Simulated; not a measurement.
## SiC (model cell, started as NiAs type): heat capacity C_V against temperature, fitted and tested on a withheld row

System: SiC (model cell, started as NiAs type), 2 Si and 2 C in the cell, space group P6_3/mmc. Cell as run: a = 2.852, b = 2.852, c = 4.732 Å, angles 90.0, 90.0, 120.0°, 4 atoms. From the study “SiC (model cell, started as NiAs type): from the cell to its phonons”.

Method: DFT PBEsol, scalar-relativistic, plane waves, PAW. Settings shared by all rows: cutoff 420 eV, 15×15×8 k-mesh, 3×3×2 q-mesh, Methfessel-Paxton occupations, smearing width 0.15 eV. The program's warnings: eigensolver not converged and phonon interpolation lacks quadrupole term. The q mesh stands for a supercell only 8.6 Å across, so branches between the solved wavevectors are rough. A phonon run warned that its eigensolver left some bands unconverged in a pass. The starting cell was built on a prototype and not taken from a measurement, so the phase need not exist. These are harmonic frequencies at zero temperature: anharmonic shifts, linewidths and thermal expansion are left out.

Harmonic thermodynamic functions per atom, from the density of states. Interpolated from a 3×3×2 q mesh, rough between the solved points.

Computed values, one withheld:

```
temperature (K)  heat capacity C_V (J/mol-atom/K)
              0                              0.00
             50                              0.48
            100                              3.25
            200                             10.63
            300                             15.94
            400                             19.04
            500                             20.85
            600                             21.97
            700                             22.70
            800                                 ?
            900                             23.54
           1000                             23.80
```

Q: What heat capacity C_V should the row at temperature = 800 K hold? Fit a suitable law to the other rows.

**Law.** At high temperature the harmonic heat capacity approaches 3R as C_V = 3R (1 − Θ²/20T²), a straight line in 1/T², with Θ the second-moment Debye temperature. Only rows above 0.85 × 3R are used. In symbols, C_V = c0 + c1 (10⁴/T²), with heat capacity C_V in J/mol-atom/K.

**Fit.** Least squares on 4 rows: the means are 0.017633 for 10⁴/T² and 23.0025 for the value; the sums about the means are Sxx = 1.9684e-4 and Sxy = -0.0202432. So c1 = Sxy/Sxx = -102.843 and c0 = 23.0025 − c1 × 0.017633 = 24.8159.

```
temperature (K)    10⁴/T²  computed     fit  computed − fit
            600  0.027778     21.97  21.959           0.011
            700  0.020408     22.70  22.717          -0.017
            900  0.012346     23.54  23.546          -0.006
           1000      0.01     23.80  23.787           0.013
```

The intercept, 24.82, stands against 3R = 24.94 J/(mol K). From the slope, Θ = √(−20 × 10⁴ c1 / c0) = 910 K. The 1/T⁴ term that the line leaves out flattens the slope, so this Θ is somewhat low.

**Prediction.** At temperature = 800 K, 10⁴/T² = 0.015625, so the law predicts 23.209 J/mol-atom/K. The computed value is 23.19 J/mol-atom/K, 0.019 below the prediction (0.1 % of it). The row lies between fitted rows, so this is an interpolation. The miss is 1.5 times the rms residual of the fit, 0.012.

Measured cost: 94 s on 4 threads of Intel Xeon Platinum 8488C (Sapphire Rapids), shared host (DFPT phonons, PBEsol, SiC, 4 atoms, k-mesh 15×15×8, cutoff 420 eV, q-mesh 3×3×2).

[Logs are printed without paths, hosts, clocks, repeated set-up lines and the standing remarks that a program may print on its own settings, such as how far it seeks lower states.]

[Hosts, paths, dates, database ids (printed as entryN), source tags and the programs' standing remarks are cut or masked in the printed files.]
